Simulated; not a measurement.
# 1T-BiSCl monolayer in a perpendicular field

Wanted: the out-of-plane response of the 1T-BiSCl monolayer. A positive field points along +c.

Main program and level: unnamed code; plane-wave DFT, PBEsol-D3(BJ), built-in PAW, in the first sound run; inputs show where later runs differ.

## Step 1: Starting point

The cell holds 3 atoms: 1 Cl, 1 Bi and 1 S. Cell: a = 4.080 Å, b = 4.080 Å, c = 36.609 Å, α = 90.0°, β = 90.0°, γ = 120.0°. Vacuum lies along c.

## Step 2: Relaxation

The starting cell is a guess, so the in-plane lattice and the atoms are relaxed first, with the slab cut off from its images along the normal.

The input, input.yaml:

```yaml
crystal:
  lattice:
    - [4.07975, 0.0, 0.0]
    - [-2.039875, 3.5331671411, 0.0]
    - [0.0, 0.0, 36.6092341162]
  atoms:
    - { symbol: Cl, position: [0.6666666667, 0.3333333333, 0.4616321649] }
    - { symbol: Bi, position: [0.0, 0.0, 0.5010370668] }
    - { symbol: S, position: [0.3333333333, 0.6666666667, 0.5383678351] }
  periodic: [true, true, false]
kpoints:
  mp_grid: { grid: [12, 12, 1] }
hamiltonian:
  xc: pbesol
  dispersion: d3bj
scf:
  occupations: { method: fermi_dirac, width: 0.05 }
  convergence: { dr2_threshold: 1.0e-09 }
relax:
  f_tol: 0.004
  max_steps: 90
  cell: {}
output:
  write_potential: true
  write_density: true
  volumetric_format: npy
```

The run is started by

```console
> dft run input.yaml --threads 2 --pin off --max-ram 3072MiB --backend cpu --events-out ev --progress --plain --runs-dir out
```

Numbers of over 12 decimals in the logs are rounded to 6 here.

Log:

```text
Warning: relax.cell: scf.convergence.dr2_threshold = 1e-9 eV is looser than the 1.82841564201e-10 eV advised for a relaxation that steers and ends on the stress (1e-10 eV for each atom of the cell: 3, times the square of relax.cell.stress_2d_tol = 0.05 N/m over 12.8 Å (the atoms' height at the walk's start and 5 Å past either face), 3.903e-2 GPa, over a crystal's default 0.05). What an SCF threshold leaves in a stress goes as its square root, and in the free energy as the threshold itself, and one threshold admits the most on a small cell: [figures from the program's tests cut] Set scf.convergence.dr2_threshold to 1.82841564201e-10 eV or tighter. [rest of the remark cut]
Engine: dft, aarch64-unknown-linux-gnu
Pseudopotentials: kind: paw
Pseudopotential: Cl, paw, valence charge 7, recommended cutoff 420 eV (normal), Cl.paw
Pseudopotential: Bi, paw, valence charge 15, recommended cutoff 420 eV (normal), Bi.paw
Pseudopotential: S, paw, valence charge 6, recommended cutoff 420 eV (normal), S.paw
Functional definition: PBEsol
  exchange = pbesol_x
  correlation = pbesol_c
Crystal: 3 atoms, lattice volume = 527.702 Å³
Basis set: ecut = 420 eV, 10287 PW (Γ), exchange–correlation on 60×60×500 points (8 copies of the dense FFT grid, shifted against one another)
Bands: 18, of which v1, the nominal top of the filled ones, is band 14 counted from 1 (13 counted from 0)
Symmetry: 6 space group operations
Space group: P3m1 (ITA 156), of the structure as read, at distance tolerance 8.1e-5 Å
k-points: 19 of 144 (time reversal used)
Non-local potential: Cl, projectors of the file, l = 0: 2, l = 1: 2, l = 2: 2
Non-local potential: Bi, projectors of the file, l = 0: 2, l = 1: 2, l = 2: 2, l = 3: 2
Non-local potential: S, projectors of the file, l = 0: 2, l = 1: 2, l = 2: 2
PAW form: soft (Blöchl's): semilocal exchange-correlation on the pseudo side does not see the compensation charge
PAW frozen core: Cl, regenerated for the run's functional, and the local potential with it (the file was generated under x = pbe(κ = 0.804, μ = 0.219515), c = pbe(β = 0.066725))
PAW frozen core: Bi, regenerated for the run's functional, and the local potential with it (the file was generated under x = pbe(κ = 0.804, μ = 0.219515), c = pbe(β = 0.066725))
PAW frozen core: S, regenerated for the run's functional, and the local potential with it (the file was generated under x = pbe(κ = 0.804, μ = 0.219515), c = pbe(β = 0.066725))
PAW one-centre angular grid: Cl, 110 points (default); XC on 64 Gauss nodes
PAW one-centre angular grid: Bi, 590 points (default); XC on 64 Gauss nodes
PAW one-centre angular grid: S, 110 points (default); XC on 64 Gauss nodes
Initial density: superposition of atomic densities (neutral atoms: chi_scale 0, normalization atom), corrected by the library's trained network
Initial wavefunctions: pseudopotential atomic-orbital guess
Functional: x = pbesol(κ = 0.804, μ = 0.123457), c = pbesol(β = 0.046)
SCF iter   1: F=—  HF=-14189.905018 eV  |F-HF|=—  |Δ(HF+E_count)|=         —  Δρ=1.76e-3  dr2=3.82e-2  ethr=1.77e-3  ⟨swp⟩=16.5  Hψ=3395  notcnv=0
preconditioner: auto → Resta (q_TF=auto, 1.672 Å⁻¹)  ε∞=1.5  [insulator: Δε(μ)=1.355 eV  Ē_g=10.030 eV  σ=0.050 eV  W_gap=1.00  n_scr=18 (ndim 8)  ℏωp=6.9 eV  f_vac=0.819  D(μ)=0.00/eV (n_scr^D=0)  ε∞_Penn≈1.5  vacuum switching on, ρ_ref=7.3e-3 e/Å³]
SCF iter   2: F=—  HF=-14189.895712 eV  |F-HF|=—  |Δ(HF+E_count)|=   9.31e-3  Δρ=6.22e-4  dr2=3.04e-3  ethr=1.36e-4  ⟨swp⟩=4.1  Hψ=878  notcnv=0
SCF iter   3: F=—  HF=-14189.895582 eV  |F-HF|=—  |Δ(HF+E_count)|=   1.30e-4  Δρ=2.80e-4  dr2=2.07e-3  ethr=1.09e-5  ⟨swp⟩=3.6  Hψ=760  notcnv=0
SCF iter   4: F=—  HF=-14189.895603 eV  |F-HF|=—  |Δ(HF+E_count)|=   2.11e-5  Δρ=2.33e-4  dr2=1.22e-3  ethr=7.40e-6  ⟨swp⟩=2.1  Hψ=421  notcnv=0
SCF iter   5: F=—  HF=-14189.895580 eV  |F-HF|=—  |Δ(HF+E_count)|=   2.33e-5  Δρ=1.37e-4  dr2=3.84e-4  ethr=4.35e-6  ⟨swp⟩=1.3  Hψ=352  notcnv=0
SCF iter   6: F=—  HF=-14189.895595 eV  |F-HF|=—  |Δ(HF+E_count)|=   1.50e-5  Δρ=3.76e-5  dr2=2.41e-5  ethr=1.37e-6  ⟨swp⟩=1.8  Hψ=412  notcnv=0
SCF iter   7: F=—  HF=-14189.895560 eV  |F-HF|=—  |Δ(HF+E_count)|=   3.51e-5  Δρ=1.02e-5  dr2=4.62e-7  ethr=8.62e-8  ⟨swp⟩=3.3  Hψ=714  notcnv=0
SCF iter   8: F=—  HF=-14189.895542 eV  |F-HF|=—  |Δ(HF+E_count)|=   1.78e-5  Δρ=7.03e-6  dr2=4.69e-7  ethr=1.65e-9  ⟨swp⟩=3.1  Hψ=805  notcnv=0
SCF iter   9: F=—  HF=-14189.895542 eV  |F-HF|=—  |Δ(HF+E_count)|=   1.24e-7  Δρ=1.38e-6  dr2=1.28e-8  ethr=1.65e-9  ⟨swp⟩=2.2  Hψ=615  notcnv=0
SCF iter  10: F=—  HF=-14189.895542 eV  |F-HF|=—  |Δ(HF+E_count)|=   4.73e-9  Δρ=4.36e-7  dr2=1.58e-9  ethr=4.57e-11  ⟨swp⟩=2.9  Hψ=695  notcnv=0
SCF iter  11: F=-14189.895542 eV  HF=-14189.895542 eV  |F-HF|=7.28e-12  |Δ(HF+E_count)|=  5.06e-10  Δρ=7.80e-8  dr2=5.05e-11  ethr=3.57e-12  ⟨swp⟩=11.8  Hψ=2761  notcnv=0
SCF 1 converged in 11 iterations: F = -14189.895542 eV  dr2 = 5.05e-11
  greatest PAW one-centre occupation: 0.990 electrons in one spin orbital (limit 2), on the Bi atom at site 1 (counted from 0), in its partial waves of l = 2
relax step   1: F+E_penalty+E_count = -14189.89554207 eV  Δ(F+E_penalty+E_count) = +0.000e0 eV  max|allowed force component| = 1.237e0 eV/Å  Δτ_max = 0.0000 Å  P = +0.831 N/m  Ω = 527.702 Å³  fix = [c, alpha, beta]  reactions: c +0.000 N/m  (11 SCF iters, accepted)
Crystal: 3 atoms, lattice volume = 526.743 Å³
Basis set: ecut = 420 eV, 10275 PW (Γ), exchange–correlation on 60×60×500 points (8 copies of the dense FFT grid, shifted against one another)
Initial density: handed on by an earlier stage of this run
Initial wavefunctions: those handed on with the density
iter 1 solved again at ethr=1.61e-3 eV; its pass at ethr=3.10e-3 eV (dr2=4.51e-1 eV) is discarded
SCF iter   1: F=—  HF=-14190.115816 eV  |F-HF|=—  |Δ(HF+E_count)|=         —  Δρ=2.93e-3  dr2=4.56e-1  ethr=1.61e-3  ⟨swp⟩=1.6  Hψ=2606  notcnv=0
preconditioner: auto → Resta (q_TF=auto, 1.673 Å⁻¹)  ε∞=1.5  [insulator: Δε(μ)=1.522 eV  Ē_g=9.781 eV  σ=0.050 eV  W_gap=1.00  n_scr=18 (ndim 8)  ℏωp=6.9 eV  f_vac=0.813  D(μ)=0.00/eV (n_scr^D=0)  ε∞_Penn≈1.5  vacuum switching on, ρ_ref=6.9e-3 e/Å³]
SCF iter   2: F=—  HF=-14190.230908 eV  |F-HF|=—  |Δ(HF+E_count)|=   1.15e-1  Δρ=6.89e-3  dr2=1.67e0  ethr=1.61e-3  ⟨swp⟩=6.1  Hψ=1225  notcnv=0  recentre
SCF iter   3: F=—  HF=-14190.052638 eV  |F-HF|=—  |Δ(HF+E_count)|=   1.78e-1  Δρ=1.33e-3  dr2=4.04e-2  ethr=1.61e-3  ⟨swp⟩=4.8  Hψ=916  notcnv=0
SCF iter   4: F=—  HF=-14190.046207 eV  |F-HF|=—  |Δ(HF+E_count)|=   6.43e-3  Δρ=4.47e-4  dr2=8.78e-4  ethr=1.44e-4  ⟨swp⟩=4.1  Hψ=697  notcnv=0
[...]
SCF iter   7: F=—  HF=-14190.071041 eV  |F-HF|=—  |Δ(HF+E_count)|=   3.11e-6  Δρ=2.14e-5  dr2=4.10e-6  ethr=4.79e-8  ⟨swp⟩=2.5  Hψ=593  notcnv=0
SCF iter   8: F=—  HF=-14190.071036 eV  |F-HF|=—  |Δ(HF+E_count)|=   4.52e-6  Δρ=8.18e-6  dr2=6.55e-7  ethr=1.46e-8  ⟨swp⟩=2.6  Hψ=584  notcnv=0
SCF iter   9: F=—  HF=-14190.071018 eV  |F-HF|=—  |Δ(HF+E_count)|=   1.83e-5  Δρ=1.41e-6  dr2=1.31e-8  ethr=2.34e-9  ⟨swp⟩=2.9  Hψ=701  notcnv=0
SCF iter  10: F=-14190.071018 eV  HF=-14190.071018 eV  |F-HF|=9.04e-10  |Δ(HF+E_count)|=  8.22e-10  Δρ=3.59e-7  dr2=5.92e-10  ethr=3.57e-12  ⟨swp⟩=11.3  Hψ=3499  notcnv=0
SCF 3 converged in 10 iterations: F = -14190.071018 eV  dr2 = 5.92e-10
  Residual-converged pass: ⟨swp⟩=1.1  Hψ=423  notcnv=0  max |occ|·‖R‖ = 7.0e-9 eV (tolerance 1.0e-8 eV)  dr2=5.92e-10  dr2_onsite=3.51e-11  max |Δocc| = 1.9e-20
relax step   3: F+E_penalty+E_count = -14190.07101794 eV  Δ(F+E_penalty+E_count) = -2.466e-2 eV  max|allowed force component| = 3.605e-1 eV/Å  Δτ_max = 0.0756 Å  P = -1.260 N/m  Ω = 511.431 Å³  energy of the carried Pulay correction = +2.792e-4 eV  fix = [c, alpha, beta]  reactions: c -0.000 N/m  (10 SCF iters, accepted)
[...]
relax step   4: F+E_penalty+E_count = -14190.08726980 eV  Δ(F+E_penalty+E_count) = -1.625e-2 eV  max|allowed force component| = 1.220e-1 eV/Å  Δτ_max = 0.0086 Å  P = -0.554 N/m  Ω = 503.519 Å³  energy of the carried Pulay correction = +4.182e-4 eV  fix = [c, alpha, beta]  reactions: c -0.000 N/m  (9 SCF iters, accepted)
[...]
relax step   5: F+E_penalty+E_count = -14190.09121426 eV  Δ(F+E_penalty+E_count) = -3.944e-3 eV  max|allowed force component| = 2.505e-2 eV/Å  Δτ_max = 0.0198 Å  P = +0.003 N/m  Ω = 493.800 Å³  energy of the carried Pulay correction = +5.919e-4 eV  fix = [c, alpha, beta]  reactions: c +0.000 N/m  (9 SCF iters, accepted)
[...]
relax step   6: F+E_penalty+E_count = -14190.09132549 eV  Δ(F+E_penalty+E_count) = -1.112e-4 eV  max|allowed force component| = 1.207e-3 eV/Å  Δτ_max = 0.0067 Å  P = +0.001 N/m  Ω = 495.017 Å³  energy of the carried Pulay correction = +5.699e-4 eV  fix = [c, alpha, beta]  reactions: c +0.000 N/m  (8 SCF iters, accepted)
Basis set: ecut = 420 eV, 9795 PW (Γ), exchange–correlation on 54×54×500 points (8 copies of the dense FFT grid, shifted against one another)
Initial wavefunctions: pseudopotential atomic-orbital guess (no wavefunctions were taken with the density)
iter 1 solved again at ethr=1.39e-6 eV; its pass at ethr=3.10e-3 eV (dr2=3.90e-4 eV) is discarded
SCF iter   1: F=—  HF=-14190.090838 eV  |F-HF|=—  |Δ(HF+E_count)|=         —  Δρ=2.30e-5  dr2=4.98e-7  ethr=1.39e-6  ⟨swp⟩=5.4  Hψ=4838  notcnv=0
eigensolver tolerance schedule: the retry pair's looser diagonalisation over-reported the residual by 783.05 of it (diagonalisation noise at 0.54 of the residual, at the tolerance the schedule requests for it); recorded, not acted on — ethr = c·dr2/N_el stays at c = 1.0e-1
preconditioner: auto → Resta (q_TF=auto, 1.690 Å⁻¹)  ε∞=1.5  [insulator: Δε(μ)=1.840 eV  Ē_g=9.809 eV  σ=0.050 eV  W_gap=1.00  n_scr=18 (ndim 8)  ℏωp=7.1 eV  f_vac=0.810  D(μ)=0.00/eV (n_scr^D=0)  ε∞_Penn≈1.5  vacuum switching on, ρ_ref=7.0e-3 e/Å³]
SCF iter   2: F=—  HF=-14190.090804 eV  |F-HF|=—  |Δ(HF+E_count)|=   3.32e-5  Δρ=1.09e-5  dr2=1.38e-7  ethr=1.78e-9  ⟨swp⟩=4.7  Hψ=1079  notcnv=0
SCF iter   3: F=—  HF=-14190.090805 eV  |F-HF|=—  |Δ(HF+E_count)|=   1.97e-7  Δρ=5.81e-6  dr2=1.21e-6  ethr=4.92e-10  ⟨swp⟩=2.4  Hψ=625  notcnv=0  recentre
SCF iter   4: F=—  HF=-14190.090805 eV  |F-HF|=—  |Δ(HF+E_count)|=   1.24e-7  Δρ=1.69e-6  dr2=4.09e-9  ethr=4.92e-10  ⟨swp⟩=3.8  Hψ=715  notcnv=0
SCF iter   5: F=-14190.090805 eV  HF=-14190.090805 eV  |F-HF|=5.64e-10  |Δ(HF+E_count)|=   2.35e-9  Δρ=2.88e-7  dr2=7.64e-10  ethr=3.57e-12  ⟨swp⟩=17.9  Hψ=3525  notcnv=0
SCF 7 converged in 5 iterations: F = -14190.090805 eV  dr2 = 7.64e-10
relax step   7: F+E_penalty+E_count = -14190.09080454 eV  Δ(F+E_penalty+E_count) = +5.209e-4 eV  max|allowed force component| = 1.307e-3 eV/Å  Δτ_max = 0.0000 Å  P = +0.000 N/m  Ω = 495.017 Å³  fix = [c, alpha, beta]  reactions: c +0.000 N/m  stress off target by 1.22e-4 N/m on what of the cell is left free  SCF on the basis re-selected at this cell (its energy is not comparable with the rows above)  (5 SCF iters)
basis re-selected at this cell: Δ(F+E_penalty+E_count) = +5.209e-4 eV, ΔP = -0.001 N/m vs the last step (what re-selecting the basis moved, of the pressure what is left beyond the Pulay correction that the steps carried, after the strain that the cell walked since its last selection, with what the two solves' SCF thresholds leave and, on support functions, any second-order correction that the steps lacked; it is no measure of the basis error at this ecutwfc). The dense FFT grid was sized anew with the basis: this SCF ran on 27×27×250 points, the steps before it on 30×30×250, so part of this shift can come from that change (see relax.cell in the input reference). [rest of the remark cut]
WARN: The output density's exchange-correlation potential varies sharply where the density is thin. Do not read a vacuum level from v_tot or v_xc, or from such a field of the output density. On a cell that repeats whose density bears no net charge and no dipole along the vacuum's axis use v_es (v_loc + v_h of the components); under efield.dipole_correction with no amplitude use v_es + v_field, which holds any externa [...]
SCF converged after 5 iterations
Free energy (F): -14190.090805 eV
Harris-Foulkes:  -14190.090805 eV  (|F-HF|=5.64e-10)
Internal energy: -14190.090805 eV  (E = F + TS)
E sigma→0 (E₀):  -14190.090805 eV
Fermi energy:    -5.772885 eV
--- Per-component energies (eV) ---
  E_band       = -506.454832
  E_kinetic    = 567.493151
  E_local      = -42539.261522  (includes V_loc(G=0)·N_el)
  E_nonlocal   = 622.466457
  E_hartree    = 20742.127187
  E_xc         = -352.521513
  E_vxc        = -352.712255  (∫ρ·V_xc dr)
  E_paw        = -11734.542233  (= ΣΔE_a)
  E_vpaw       = -288.692735  (= ΣTr[D̂ρ^β])
  E_aug_tail   = -0.000365  (compensation charges beyond the density's cutoff)
  E_ewald      = 18504.421725
  E_disp       = -0.503825  (pairwise vdW)
  E_core_change = 0.230134  (= ΣΔE_core)
  E_smearing   = -0.000000  (= −TS)
  E_closure    = 0.000000  (closes the sum)
  Σ components = -14190.090805   (vs F -14190.090805, Δ=0.00e0)
--- Forces (eV/Å), atoms counted from 1 ---
  atom   1  Cl    -0.00000000     0.00000000    -0.00130657
  atom   2  Bi    -0.00000000     0.00000000     0.00050919
  atom   3  S      0.00000000    -0.00000000     0.00079851
  max |Σ_I F_I| component: 1.12e-6 eV/Å
--- 2D stress c σ (N/m, compression-positive) ---
        0.000122       0.000000       0.000000
        0.000000       0.000122      -0.000000
        0.000000      -0.000000       0.000000
  P = ½ c Tr σ = 0.0001 N/m
--- Band table (eV; the first three rows and the last of 19) ---
  k-point 0: bands = [... 10 lower, -8.6216, -7.7045, -7.7045, -7.0995, -4.9282, -3.3634, -3.3634, -0.4996]
  k-point 1: bands = [... 10 lower, -8.6674, -8.0217, -7.7428, -6.8941, -4.6219, -3.4490, -3.2520, -0.3977]
  k-point 2: bands = [... 10 lower, -8.9012, -8.2398, -7.8329, -6.7804, -4.1976, -3.2987, -2.9867, -0.1974]
  k-point 18: bands = [... 10 lower, -10.2029, -8.4872, -8.1145, -7.0940, -3.0321, -2.5309, -1.9497, 1.2040]
--- Relaxed structure (6 steps of the walk, 6 accepted, 1 SCFs on fresh bases) ---
  F+E_penalty+E_count = -14190.09080454 eV   max|allowed force component| = 1.307e-3 eV/Å   (the final SCF, on the basis selected at the relaxed cell)
  cell:  # Å, volume = 495.0167 Å³
    - [3.951385, 0, 0]
    - [-1.975692, 3.421999, 0]
    - [0, 0, 36.6092341162]
  atoms:
    - { symbol: Cl, position: [0.666667, 0.333333, 0.454967] }
    - { symbol: Bi, position: [3.215924096492787e-18, 0, 0.503206] }
    - { symbol: S, position: [0.333333, 0.666667, 0.542864] }
```

The job ended after 64 s (2 threads of Arm Neoverse V2, shared host; peak memory 0.72 GiB).

Relaxation path:

| step | energy less that of the first step (eV) | largest force component (eV/Å) | volume (Å³) |
| --- | --- | --- | --- |
| 1 | 0.0000 | 1.2375 | 527.70 |
| 2 | -0.1508 | 0.3623 | 526.74 |
| 3 | -0.1755 | 0.3605 | 511.43 |
| 4 | -0.1917 | 0.1220 | 503.52 |
| 5 | -0.1957 | 0.0250 | 493.80 |
| 6 | -0.1958 | 0.0012 | 495.02 |
| 7* | -0.1953 | 0.0013 | 495.02 |

Relaxation steps marked * repeat the geometry before them on a plane-wave basis chosen anew for their cell, so energy and pressure can jump there.

Forces are held to the 6 operations that the run works with; a distortion that breaks them can't arise in this run.

| cell as run | before | after | change |
| --- | --- | --- | --- |
| a (Å) | 4.080 | 3.951 | -3.1 % |
| b (Å) | 4.080 | 3.951 | -3.1 % |

The atoms that moved most (Å, along periodic axes as changes of fractional coordinates times the final cell, across vacuum about the mean position):

| atom | dx | dy | dz | length |
| --- | --- | --- | --- | --- |
| Cl1 | 0.000 | 0.000 | -0.244 | 0.244 |
| S3 | 0.000 | 0.000 | 0.165 | 0.165 |
| Bi2 | 0.000 | 0.000 | 0.079 | 0.079 |

Final coordinates:

```xyz
3
Lattice="3.9514 0.0000 0.0000 -1.9757 3.4220 0.0000 0.0000 0.0000 36.6092" Properties=species:S:1:pos:R:3
Cl    1.9757    1.1407   16.6560
Bi    0.0000    0.0000   18.4220
S     0.0000    2.2813   19.8738
```

This step gave:

| Quantity | Value |
| --- | --- |
| gap on the k-mesh | 1.840 eV |

The lattice constant a goes from 4.080 to 3.951 Å.

(Part 1 of 4 ends here.)

[Logs are printed without paths, hosts, clocks, repeated set-up lines and the standing remarks that a program may print on its own settings, such as how far it seeks lower states.]

[Hosts, paths, dates, database ids (printed as entryN), source tags and the programs' standing remarks are cut or masked in the printed files.]

[Maps of the electrostatic potential energy from the program leave out the sawtooth potential of an applied field or a dipole correction, so their vacuum need not be flat; planar profiles and work functions include it.]
